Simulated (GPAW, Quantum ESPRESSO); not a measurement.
## O K-edge XANES of PbO2 (Fm-3m)

Aim: the O K edge of PbO2 (Fm-3m) by two routes, a Lanczos recursion (XSpectra) and a sum over empty bands (GPAW), to see which features are robust.

Calculated with Quantum ESPRESSO 7.5; core-hole supercells, plane-wave PAW LDA, without spin-orbit coupling (first program; GPAW 26.7.0 follows as the second).

This is a report of a sequence of runs, with most program output left out.

## Step 1: Starting point

Symmetry: Fm-3m, No. 225, cubic system. The conventional cell has a = 5.404 Å, b = 5.404 Å, c = 5.404 Å, α = 90.00°, β = 90.00°, γ = 90.00°. Nearest to Pb lie 8 O at 2.34 Å. O has 4 Pb at 2.34 Å nearest. Farther neighbours and most contacts between anions are not listed.

## Step 2: Ground state of the crystal (Quantum ESPRESSO)

A plain self-consistent run shows whether there is a gap, which decides the set-up of the core-hole run.

scf.in reads:

```
&control
   calculation='scf', prefix='x', pseudo_dir='../pp', outdir='tmp', tprnfor=.true.
/
&system
   ibrav=0, nat=3, ntyp=3, nbnd=17
   ecutwfc=50, ecutrho=360
   occupations='smearing', smearing='mv', degauss=0.015
/
&electrons
   conv_thr=3.0e-08, electron_maxstep=120
   mixing_beta=0.5
/
ATOMIC_SPECIES
Pb 1.0 Pb.lda-dn-kjpaw.UPF
O3 1.0 O.lda-n-kjpaw.UPF
O 1.0 O.lda-n-kjpaw.UPF
CELL_PARAMETERS angstrom
  0.00000000 2.70199200 2.70199200
  2.70199200 0.00000000 2.70199200
  2.70199200 2.70199200 0.00000000
ATOMIC_POSITIONS crystal
Pb   0.00000000 0.00000000 0.00000000
O3   0.75000000 0.75000000 0.75000000
O    0.25000000 0.25000000 0.25000000
K_POINTS automatic
9 9 9 0 0 0
```

Pb.lda-dn-kjpaw.ld1.in reads:

```
&input
   title='Pb', zed=82., rel=1, iswitch=3, dft='PZ',
   config='[Xe] 4f14 6s2 6p2 5d10'
/
&inputp
   file_pseudopw='Pb.lda-dn-kjpaw.UPF', author='',
   lpaw=.true.,
   pseudotype=3,
   lloc=-1,
   rcloc=2.1,
   which_augfun='PSQ',
   rmatch_augfun_nc=.true.,
   nlcc=.true.,
   new_core_ps=.true.,
   rcore=1.6,
   tm=.true.,
   lgipaw_reconstruction=.true., use_paw_as_gipaw=.true.
/
6
6S  1  0  2.00  0.00  1.70  2.00  0.0
6S  1  0  0.00  4.00  1.70  2.00  0.0
6P  2  1  2.00  0.00  2.20  2.40  0.0
6P  2  1  0.00  6.00  2.20  2.40  0.0
5D  3  2 10.00  0.00  1.40  1.60  0.0
5D  3  2  0.00  6.70  1.40  1.60  0.0
```

O.lda-n-kjpaw.ld1.in reads:

```
&input
   title='O', zed=8., rel=1, iswitch=3, dft='PZ',
   config='[He] 2s2 2p4'
/
&inputp
   file_pseudopw='O.lda-n-kjpaw.UPF', author='',
   lpaw=.true.,
   pseudotype=3,
   lloc=-1,
   rcloc=1.1,
   which_augfun='PSQ',
   rmatch_augfun_nc=.true.,
   nlcc=.true.,
   new_core_ps=.true.,
   rcore=0.7,
   tm=.true.,
   lgipaw_reconstruction=.true., use_paw_as_gipaw=.true.
/
4
2S  1  0  2.00  0.00  1.00  1.30  0.0
2S  1  0  0.00  1.00  1.00  1.30  0.0
2P  2  1  4.00  0.00  0.90  1.35  0.0
2P  2  1  0.00  0.05  0.90  1.35  0.0
```

Launch:

```sh
OMP_NUM_THREADS=1 mpirun --oversubscribe --bind-to none -np 4 pw.x -nk 4 -in scf.in > scf.out
```

It took 9.5 s on 4 MPI ranks of Arm Neoverse V2, shared host; peak memory 0.09 GiB.

Absorbing atoms carry a label of their own (element plus a letter or digit), as the spectrum program needs them as separate species.

The mesh shows no gap, so the system is treated as a metal and the core electron is put at the Fermi level (neutral cell).

## Step 3: Spectrum without a core hole, O atom 2 (Quantum ESPRESSO)

Without a hole the spectrum is the empty density of states of the right symmetry on the absorber, weighted by matrix elements. It needs only the small cell and serves as the baseline.

The absorber has 4 Pb at 2.34 Å (tetrahedral, site symmetry -43m).

xspectra.in reads:

```
&input_xspectra
   calculation='xanes_dipole', edge='K'
   prefix='x', outdir='tmp', xiabs=2, xe0=9.4007
   xonly_plot=.false., x_save_file='xanes.sav'
   xniter=3000, xcheck_conv=20, xerror=0.005
   xcoordcrys=.false., xepsilon(1)=1, xepsilon(2)=0, xepsilon(3)=0
/
&plot
   xnepoint=413, xemin=-10, xemax=45, terminator=.true., cut_occ_states=.true.
   xgamma=0.4
/
&pseudos
   filecore='../O.wfc'
/
&cut_occ
   cut_desmooth=0.1, cut_stepl=0.05, cut_stepu=0.05, cut_ierror=1e-5
/
9 9 9 0 0 0
```

Launch:

```sh
OMP_NUM_THREADS=1 mpirun --oversubscribe --bind-to none -np 4 xspectra.x -nk 4 -in xspectra.in > xspectra.out
```

Run time: 40 s. Hardware: 4 MPI ranks; peak memory 0.1 GiB.

The O K spectrum, O atom 2, no core hole (energy from the energy zero of the input (xe0, at the border of filled and empty states); intensity scaled to a mean of 1 over the first 20 eV; the points at xe0, where the cut of filled states can leave a spike, are interpolated):

| E (eV) | intensity |
| --- | --- |
| -2.0 | 0.07 |
| -1.0 | 0.14 |
| 0.0 | 0.44 |
| 1.0 | 1.00 |
| 2.0 | 3.08 |
| 3.0 | 0.79 |
| 4.0 | 0.26 |
| 5.0 | 0.22 |
| 6.0 | 0.54 |
| 7.0 | 1.22 |
| 8.0 | 1.24 |
| 9.0 | 2.52 |
| 10.0 | 1.94 |
| 11.0 | 0.82 |
| 12.0 | 0.40 |
| 13.0 | 0.36 |
| 14.0 | 0.30 |
| 15.0 | 0.80 |
| 16.0 | 0.66 |
| 17.0 | 0.55 |
| 18.0 | 1.33 |
| 19.0 | 1.41 |
| 20.0 | 1.03 |
| 21.0 | 0.98 |
| 22.0 | 1.22 |
| 23.0 | 0.61 |
| 24.0 | 0.41 |
| 25.0 | 0.42 |
| 26.0 | 0.51 |
| 27.0 | 0.52 |
| 28.0 | 0.46 |
| 29.0 | 0.39 |
| 30.0 | 0.46 |
| 31.0 | 0.85 |
| 32.0 | 1.12 |

Main maxima below 24 eV (height): 2.1 eV (3.19), 7.2 eV (1.29), 9.1 eV (2.57), 15.2 eV (0.88), 18.8 eV (1.44) and 21.6 eV (1.39). A K edge sees empty p states on the absorber.

## Step 4: Another broadening

The final state's lifetime shortens with energy, so measured features broaden above the edge; the saved Lanczos coefficients are redrawn with a width that grows.

xspectra_plot.in reads:

```
&input_xspectra
   calculation='xanes_dipole', edge='K'
   prefix='x', outdir='tmp', xiabs=2, xe0=9.4007
   xonly_plot=.true., x_save_file='xanes.sav'
   xniter=3000, xcheck_conv=20, xerror=0.005
   xcoordcrys=.false., xepsilon(1)=1, xepsilon(2)=0, xepsilon(3)=0
/
&plot
   xnepoint=413, xemin=-10, xemax=45, terminator=.true., cut_occ_states=.true.
   gamma_mode='variable', gamma_energy(1)=4, gamma_energy(2)=25, gamma_value(1)=0.3, gamma_value(2)=2.5
/
&pseudos
   filecore='../O.wfc'
/
&cut_occ
   cut_desmooth=0.1, cut_stepl=0.05, cut_stepu=0.05, cut_ierror=1e-5
/
9 9 9 0 0 0
```

Launch:

```sh
OMP_NUM_THREADS=1 xspectra.x -in xspectra_plot.in > xspectra_plot.out
```

The job ended after 6.1 s (1 MPI rank; peak memory 0.08 GiB).

With a Lorentzian half width 0.3 eV up to 4 eV, rising linearly to 2.5 eV at 25 eV, the maxima are 2.1 eV (3.88), 9.1 eV (1.98) and 18.8 eV (1.02).

## Step 5: Supercell without a hole, the energy reference (Quantum ESPRESSO)

The photon energy needs a difference of total energies, so the cell and mesh of the coming hole run are first run without a hole.

scf.in reads:

```
&control
   calculation='scf', prefix='x', pseudo_dir='../pp', outdir='tmp', tprnfor=.true.
/
&system
   ibrav=0, nat=12, ntyp=2, nbnd=64
   ecutwfc=50, ecutrho=360
   occupations='smearing', smearing='mv', degauss=0.015
/
&electrons
   conv_thr=1.2e-07, electron_maxstep=120
   mixing_beta=0.5
/
ATOMIC_SPECIES
Pb 1.0 Pb.lda-dn-kjpaw.UPF
O 1.0 O.lda-n-kjpaw.UPF
CELL_PARAMETERS angstrom
  0.00000000 0.00000000 5.40398400
  5.40398400 0.00000000 0.00000000
  0.00000000 5.40398400 0.00000000
ATOMIC_POSITIONS crystal
Pb   0.00000000 0.00000000 0.00000000
Pb   0.00000000 0.50000000 0.50000000
Pb   0.50000000 0.50000000 0.00000000
Pb   0.50000000 0.00000000 0.50000000
O    0.75000000 0.75000000 0.75000000
O    0.75000000 0.25000000 0.25000000
O    0.25000000 0.25000000 0.75000000
O    0.25000000 0.75000000 0.25000000
O    0.25000000 0.25000000 0.25000000
O    0.25000000 0.75000000 0.75000000
O    0.75000000 0.75000000 0.25000000
O    0.75000000 0.25000000 0.75000000
K_POINTS automatic
5 5 5 0 0 0
```

Launch:

```sh
OMP_NUM_THREADS=1 mpirun --oversubscribe --bind-to none -np 4 pw.x -nk 4 -in scf.in > scf.out
```

Run time: 37 s. Hardware: 4 MPI ranks; peak memory 0.25 GiB.

Reference energy: -2287977.177 eV with the cores included.

## Step 6: The atom with a core hole (Quantum ESPRESSO)

The final state has one core electron fewer, so a PAW data set is made for an atom with that hole.

O.lda-n-kjpaw-1sch.ld1.in reads:

```
&input
   title='O', zed=8., rel=1, iswitch=3, dft='PZ',
   config='1s1 2s2 2p5'
/
&inputp
   file_pseudopw='O.lda-n-kjpaw-1sch.UPF', author='',
   lpaw=.true.,
   pseudotype=3,
   lloc=-1,
   rcloc=1.1,
   which_augfun='PSQ',
   rmatch_augfun_nc=.true.,
   nlcc=.true.,
   new_core_ps=.true.,
   rcore=0.7,
   tm=.true.,
   zval=7,
   lgipaw_reconstruction=.true., use_paw_as_gipaw=.true.
/
4
2S  1  0  2.00  0.00  1.00  1.30  0.0
2S  1  0  0.00  1.00  1.00  1.30  0.0
2P  2  1  5.00  0.00  0.90  1.35  0.0
2P  2  1  0.00  0.05  0.90  1.35  0.0
```

Launch:

```sh
ld1.x < O.lda-n-kjpaw-1sch.ld1.in > O.lda-n-kjpaw-1sch.ld1.out
```

It took 0.61 s on 1 MPI rank; peak memory 0.12 GiB.

Removing the core electron and adding it to the valence shell costs the free atom 530.6 eV.

## Step 7: Supercell with XCH, O atom 2 (Quantum ESPRESSO)

The holes are 5.4 Å apart. The excited electron is kept in the cell, where it fills the lowest empty states and screens the hole.

scf.in, as its differences from that of step 5:

```diff
@@ -4,3 +4,3 @@
 &system
-   ibrav=0, nat=12, ntyp=2, nbnd=64
+   ibrav=0, nat=12, ntyp=3, nbnd=65
    ecutwfc=50, ecutrho=360
@@ -14,2 +14,3 @@
 Pb 1.0 Pb.lda-dn-kjpaw.UPF
+O0 1.0 O.lda-n-kjpaw-1sch.UPF
 O 1.0 O.lda-n-kjpaw.UPF
@@ -24,3 +25,3 @@
 Pb   0.50000000 0.00000000 0.50000000
-O    0.75000000 0.75000000 0.75000000
+O0   0.75000000 0.75000000 0.75000000
 O    0.75000000 0.25000000 0.25000000
```

Launch:

```sh
OMP_NUM_THREADS=1 mpirun --oversubscribe --bind-to none -np 4 pw.x -nk 4 -in scf.in > scf.out
```

Elapsed: 36 s, on 4 MPI ranks; peak memory 0.26 GiB.

Energy with the hole: -2287445.318 eV, cores included.

## Step 8: Spectrum with XCH, O atom 2 (Quantum ESPRESSO)

The Lanczos recursion gives the spectrum without computing empty bands; each polarisation needs a run of its own on the full k mesh. xe0 is set between filled and empty states, and states below it are cut, here at the Fermi level, which holds the excited electron. The file of filecore holds the core orbital, taken from the hole-free data set.

xspectra.in, as its differences from that of step 3:

```diff
@@ -2,3 +2,3 @@
    calculation='xanes_dipole', edge='K'
-   prefix='x', outdir='tmp', xiabs=2, xe0=9.4007
+   prefix='x', outdir='tmp', xiabs=2, xe0=10.565
    xonly_plot=.false., x_save_file='xanes.sav'
@@ -17,2 +17,2 @@
 /
-9 9 9 0 0 0
+6 6 6 0 0 0
```

Launch:

```sh
OMP_NUM_THREADS=1 mpirun --oversubscribe --bind-to none -np 4 xspectra.x -nk 4 -in xspectra.in > xspectra.out
```

It took 1.7 min on 4 MPI ranks; peak memory 0.17 GiB; 6.8 min of CPU time.

The O K spectrum, O atom 2, excited-electron core hole (neutral cell) (energy from the energy zero of the input (xe0, at the border of filled and empty states); intensity scaled to a mean of 1 over the first 20 eV; the points at xe0, where the cut of filled states can leave a spike, are interpolated):

| E (eV) | intensity |
| --- | --- |
| -2.0 | 0.08 |
| -1.5 | 0.11 |
| -1.0 | 0.17 |
| -0.5 | 0.32 |
| 0.0 | 0.91 |
| 0.5 | 1.71 |
| 1.0 | 1.72 |
| 1.5 | 0.64 |
| 2.0 | 0.30 |
| 2.5 | 0.20 |
| 3.0 | 0.17 |
| 3.5 | 0.19 |
| 4.0 | 0.26 |
| 4.5 | 0.47 |
| 5.0 | 0.92 |
| 5.5 | 1.41 |
| 6.0 | 1.58 |
| 6.5 | 1.52 |
| 7.0 | 1.82 |
| 7.5 | 2.58 |
| 8.0 | 2.41 |
| 8.5 | 1.66 |
| 9.0 | 1.03 |
| 9.5 | 0.71 |
| 10.0 | 0.49 |
| 10.5 | 0.34 |
| 11.0 | 0.37 |
| 11.5 | 0.37 |
| 12.0 | 0.34 |
| 12.5 | 0.36 |
| 13.0 | 0.45 |
| 13.5 | 0.83 |
| 14.0 | 1.01 |
| 14.5 | 0.90 |
| 15.0 | 0.75 |
| 15.5 | 0.84 |
| 16.0 | 1.19 |
| 16.5 | 1.61 |
| 17.0 | 1.66 |
| 17.5 | 1.38 |
| 18.0 | 1.29 |
| 18.5 | 1.10 |
| 19.0 | 1.11 |
| 19.5 | 1.14 |
| 20.0 | 1.45 |
| 20.5 | 1.18 |
| 21.0 | 0.79 |
| 21.5 | 0.59 |
| 22.0 | 0.45 |
| 22.5 | 0.44 |
| 23.0 | 0.39 |
| 23.5 | 0.41 |
| 24.0 | 0.51 |
| 24.5 | 0.55 |
| 25.0 | 0.59 |
| 25.5 | 0.62 |
| 26.0 | 0.56 |
| 26.5 | 0.55 |
| 27.0 | 0.51 |
| 27.5 | 0.46 |
| 28.0 | 0.50 |
| 28.5 | 0.55 |
| 29.0 | 0.73 |
| 29.5 | 1.11 |
| 30.0 | 1.35 |
| 30.5 | 1.40 |
| 31.0 | 1.17 |
| 31.5 | 0.87 |
| 32.0 | 0.75 |

Main maxima below 24 eV (height): 0.8 eV (1.99), 5.9 eV (1.58), 7.6 eV (2.63), 13.9 eV (1.01), 16.8 eV (1.68) and 20.0 eV (1.46). 

The total-energy difference is 531.86 eV. One term is added: -8.83 eV, since the hole is spin-paired here and a spin-polarised one costs that much less in the free atom (computed apart). The photon energy is then 523.03 eV. The functional leaves an error in such absolute values: in the free atom LDA prices this hole 4.1 eV below PBE (computed apart), and PBE is itself good to a few eV.

## Step 9: Another broadening

xspectra_plot.in, as its differences from that of step 4:

```diff
@@ -2,3 +2,3 @@
    calculation='xanes_dipole', edge='K'
-   prefix='x', outdir='tmp', xiabs=2, xe0=9.4007
+   prefix='x', outdir='tmp', xiabs=2, xe0=10.565
    xonly_plot=.true., x_save_file='xanes.sav'
@@ -17,2 +17,2 @@
 /
-9 9 9 0 0 0
+6 6 6 0 0 0
```

Launch:

```sh
OMP_NUM_THREADS=1 xspectra.x -in xspectra_plot.in > xspectra_plot.out
```

Wall time 2.5 s (1 MPI rank); peak memory 0.05 GiB.

With a Lorentzian half width 0.3 eV up to 4 eV, rising linearly to 2.5 eV at 25 eV, the maxima are 0.8 eV (2.48), 7.6 eV (2.24) and 17.0 eV (1.19).

## Step 10: The field without a hole (GPAW)

The second program starts from its own ground state, on the same cell and functional.

scf.py reads:

```python
import numpy as np
from ase import Atoms
from ase.parallel import parprint, paropen
from gpaw import GPAW, PW, FermiDirac, Mixer, MixerDif, setup_paths
from gpaw.test import gen
setup_paths.insert(0, '.')
gen('O', name='nch1s', xcname='LDA', corehole=(1, 0, 0), write_xml=True)
from gpaw.mpi import world
world.barrier()

atoms = Atoms('PbO2',
    cell=[[0, 2.701992, 2.701992],
     [2.701992, 0, 2.701992],
     [2.701992, 2.701992, 0]],
    scaled_positions=[[0, 0, 0],
     [0.75, 0.75, 0.75],
     [0.25, 0.25, 0.25]],
    pbc=True)
atoms.calc = calc = GPAW(legacy_gpaw=True, mode=PW(500), xc='LDA', setups={1: 'nch1s'},
    kpts={'size': (8, 8, 8), 'gamma': True}, occupations=FermiDirac(0.05),
    charge=0, mixer=Mixer(0.1, 5, 50), maxiter=150,
    convergence={'density': 0.0001}, txt='scf.txt')
energy = atoms.get_potential_energy() + calc.get_reference_energy()
ef = calc.get_fermi_level()
out = dict(energy=energy, fermi=ef, forces=atoms.get_forces().tolist())
parprint(f'all-electron energy {energy:.4f} eV, Fermi level {ef:.4f} eV')
ev = np.array([[calc.get_eigenvalues(k, s) for k in range(len(calc.get_ibz_k_points()))] for s in range(calc.get_number_of_spins())])
out['homo'], out['lumo'], out['counts'] = ev[ev < ef].max(), ev[ev > ef].min(), sorted(set((ev < ef).sum((0, 2)).tolist()))
out['filled'] = (ev[:, 0] < ef).sum(1).tolist()
import json
with paropen('out.json', 'w') as f:
    json.dump(out, f)
```

Launch:

```sh
OMP_NUM_THREADS=1 mpirun -n 4 gpaw python scf.py
```

The mesh shows no gap, so the system is treated as a metal and the core electron is put at the Fermi level (neutral cell).

## Step 11: Spectrum without a core hole, O atom 2 (GPAW)

Without a hole the spectrum is the empty density of states of the right symmetry on the absorber, weighted by matrix elements. It needs only the small cell and serves as the baseline. The data set with a hole of occupation 0 only carries the core orbital.

xas.py reads:

```python
import numpy as np
from ase import Atoms
from ase.parallel import parprint, paropen
from gpaw import GPAW, PW, FermiDirac, Mixer, MixerDif, setup_paths
from gpaw.test import gen
setup_paths.insert(0, '.')
gen('O', name='nch1s', xcname='LDA', corehole=(1, 0, 0), write_xml=True)
from gpaw.mpi import world
world.barrier()

atoms = Atoms('PbO2',
    cell=[[0, 2.701992, 2.701992],
     [2.701992, 0, 2.701992],
     [2.701992, 2.701992, 0]],
    scaled_positions=[[0, 0, 0],
     [0.75, 0.75, 0.75],
     [0.25, 0.25, 0.25]],
    pbc=True)
atoms.calc = calc = GPAW(legacy_gpaw=True, mode=PW(500), xc='LDA', setups={1: 'nch1s'},
    kpts={'size': (11, 11, 11), 'gamma': True}, occupations=FermiDirac(0.1),
    charge=0, mixer=Mixer(0.1, 5, 50), maxiter=150,
    convergence={'density': 0.0001}, txt='scf.txt')
energy = atoms.get_potential_energy() + calc.get_reference_energy()
ef = calc.get_fermi_level()
out = dict(energy=energy, fermi=ef, forces=atoms.get_forces().tolist())
parprint(f'all-electron energy {energy:.4f} eV, Fermi level {ef:.4f} eV')
ev = np.array([[calc.get_eigenvalues(k, s) for k in range(len(calc.get_ibz_k_points()))] for s in range(calc.get_number_of_spins())])
out['homo'], out['lumo'], out['counts'] = ev[ev < ef].max(), ev[ev > ef].min(), sorted(set((ev < ef).sum((0, 2)).tolist()))
out['filled'] = (ev[:, 0] < ef).sum(1).tolist()

from ase.units import Ha
from gpaw.xas import dipole_matrix_elements
nb = int(calc.get_number_of_electrons() / 2) + 27
top = nb
nscf = calc.fixed_density(kpts={'size': (10, 10, 10), 'gamma': True},
    convergence={'eigenstates': 1.0}, txt='nscf.txt')
nscf.diagonalize_full_hamiltonian(nbands=nb)
cell = atoms.cell.array
ops = [cell.T @ U.T @ np.linalg.inv(cell.T) for U in nscf.wfs.kd.symmetry.op_scc]
E = np.arange(-25, 34, 0.1)
fwhm = np.interp(E, [4, 25], [0.9, 3.5])
Y, X, zero, highest = 0, 0, 1e9, 1e9
for spin in range(nscf.get_number_of_spins()):
    wfs = nscf.wfs
    A = dipole_matrix_elements(wfs.setups[1])
    eps = np.zeros((wfs.kd.nibzkpts, nb))
    d = np.zeros((3, A.shape[1], wfs.kd.nibzkpts, nb), complex)
    for kpt in wfs.kpt_u:
        if kpt.s == spin and 1 in kpt.P_ani:
            eps[kpt.k] = kpt.eps_n * Ha
            d[:, :, kpt.k] = (kpt.weight * wfs.nspins / 2) ** 0.5 * np.inner(A, kpt.P_ani[1])
    world.sum(eps)
    world.sum(d)
    T = np.einsum('amkn,bmkn->abkn', d, d.conj()).real
    T = sum(np.einsum('ai,ijkn,bj->abkn', R, T, R) for R in ops) / len(ops)
    empty = eps > ef
    zero, highest = min(zero, eps[empty].min()), min(highest, eps[:, top - 1].min())
    lines = [(eps, T, empty)] if spin == 0 else lines + [(eps, T, empty)]
for eps, T, empty in lines:
    f = np.einsum('aakn->akn', T).reshape(3, -1)
    x = eps.ravel() - zero
    w = np.interp(x, E, fwhm) / 2.35482
    g = np.exp(-0.5 * ((E[:, None] - x) / w) ** 2) / (w * (2 * np.pi) ** 0.5)
    Y = Y + (f * empty.ravel()) @ g.T
    X = X + (f * ~empty.ravel()) @ g.T
out.update(E=E.round(2).tolist(), xas=Y.tolist(), xes=X.tolist(), zero=zero, valid=highest - zero, nk=len(eps), nb=nb)
for i in range(0, len(E), 10):
    parprint(f'{E[i]:7.2f}', *(f'{v:10.3e}' for v in Y[:, i]))
import json
with paropen('out.json', 'w') as f:
    json.dump(out, f)
```

Launch:

```sh
OMP_NUM_THREADS=1 mpirun -n 4 gpaw python xas.py
```

The O K spectrum, O atom 2, no core hole (energy from the lowest empty level; intensity scaled to a mean of 1 over the first 20 eV):

| E (eV) | intensity |
| --- | --- |
| -2.0 | 0.00 |
| -1.5 | 0.00 |
| -1.0 | 0.00 |
| -0.5 | 0.06 |
| 0.0 | 0.27 |
| 0.5 | 0.61 |
| 1.0 | 1.59 |
| 1.5 | 3.52 |
| 2.0 | 3.58 |
| 2.5 | 1.07 |
| 3.0 | 0.08 |
| 3.5 | 0.00 |
| 4.0 | 0.00 |
| 4.5 | 0.02 |
| 5.0 | 0.11 |
| 5.5 | 0.38 |
| 6.0 | 0.80 |
| 6.5 | 1.15 |
| 7.0 | 1.23 |
| 7.5 | 1.30 |
| 8.0 | 1.76 |
| 8.5 | 2.38 |
| 9.0 | 2.52 |
| 9.5 | 2.11 |
| 10.0 | 1.47 |
| 10.5 | 0.89 |
| 11.0 | 0.50 |
| 11.5 | 0.30 |
| 12.0 | 0.24 |
| 12.5 | 0.23 |
| 13.0 | 0.26 |
| 13.5 | 0.33 |
| 14.0 | 0.45 |
| 14.5 | 0.58 |
| 15.0 | 0.66 |
| 15.5 | 0.69 |
| 16.0 | 0.73 |
| 16.5 | 0.82 |
| 17.0 | 0.98 |
| 17.5 | 1.13 |
| 18.0 | 1.23 |
| 18.5 | 1.24 |
| 19.0 | 1.19 |
| 19.5 | 1.13 |
| 20.0 | 1.08 |
| 20.5 | 1.05 |
| 21.0 | 1.01 |
| 21.5 | 0.95 |
| 22.0 | 0.85 |
| 22.5 | 0.73 |
| 23.0 | 0.62 |
| 23.5 | 0.53 |
| 24.0 | 0.48 |
| 24.5 | 0.46 |
| 25.0 | 0.45 |
| 25.5 | 0.45 |
| 26.0 | 0.45 |
| 26.5 | 0.45 |
| 27.0 | 0.45 |
| 27.5 | 0.46 |
| 28.0 | 0.50 |
| 28.5 | 0.55 |
| 29.0 | 0.63 |
| 29.5 | 0.71 |
| 30.0 | 0.79 |
| 30.5 | 0.84 |
| 31.0 | 0.86 |
| 31.5 | 0.84 |
| 32.0 | 0.79 |

Main maxima below 24 eV (height): 1.8 eV (4.05), 8.9 eV (2.54) and 18.3 eV (1.25). 

The same matrix elements for filled bands give the O K emission of O atom 2 (ground-state approximation; energy from the lowest empty level, largest value 1):

| E (eV) | emission |
| --- | --- |
| -24.00 | 0.00 |
| -23.25 | 0.00 |
| -22.50 | 0.00 |
| -21.75 | 0.00 |
| -21.00 | 0.00 |
| -20.25 | 0.00 |
| -19.50 | 0.00 |
| -18.75 | 0.00 |
| -18.00 | 0.00 |
| -17.25 | 0.00 |
| -16.50 | 0.00 |
| -15.75 | 0.01 |
| -15.00 | 0.00 |
| -14.25 | 0.00 |
| -13.50 | 0.00 |
| -12.75 | 0.00 |
| -12.00 | 0.00 |
| -11.25 | 0.00 |
| -10.50 | 0.00 |
| -9.75 | 0.00 |
| -9.00 | 0.01 |
| -8.25 | 0.06 |
| -7.50 | 0.06 |
| -6.75 | 0.04 |
| -6.00 | 0.02 |
| -5.25 | 0.09 |
| -4.50 | 0.30 |
| -3.75 | 0.43 |
| -3.00 | 0.46 |
| -2.25 | 0.39 |
| -1.50 | 0.77 |
| -0.75 | 0.92 |
| 0.00 | 0.16 |
| 0.75 | 0.00 |
| 1.50 | 0.00 |
| 2.25 | 0.00 |
| 3.00 | 0.00 |

Emission maxima: -3.2 eV (0.48) and -1.0 eV (1.00).

(Part 1 of 2 ends here.)

[Logs are printed without paths, hosts, clocks, repeated set-up lines and the standing remarks that a program may print on its own settings, such as how far it seeks lower states.]

[Hosts, paths, dates, database ids (printed as entryN), source tags and the programs' standing remarks are cut or masked in the printed files.]

[Lists of maxima count a maximum above −3 eV only where it reaches 4 % of the highest in the window and stands out from its surroundings by 2 % of it (1.5 % where it reaches 55 %); shoulders and weaker maxima are passed over, and of the rest the first, up to two pre-edge ones and the few strongest are named.]
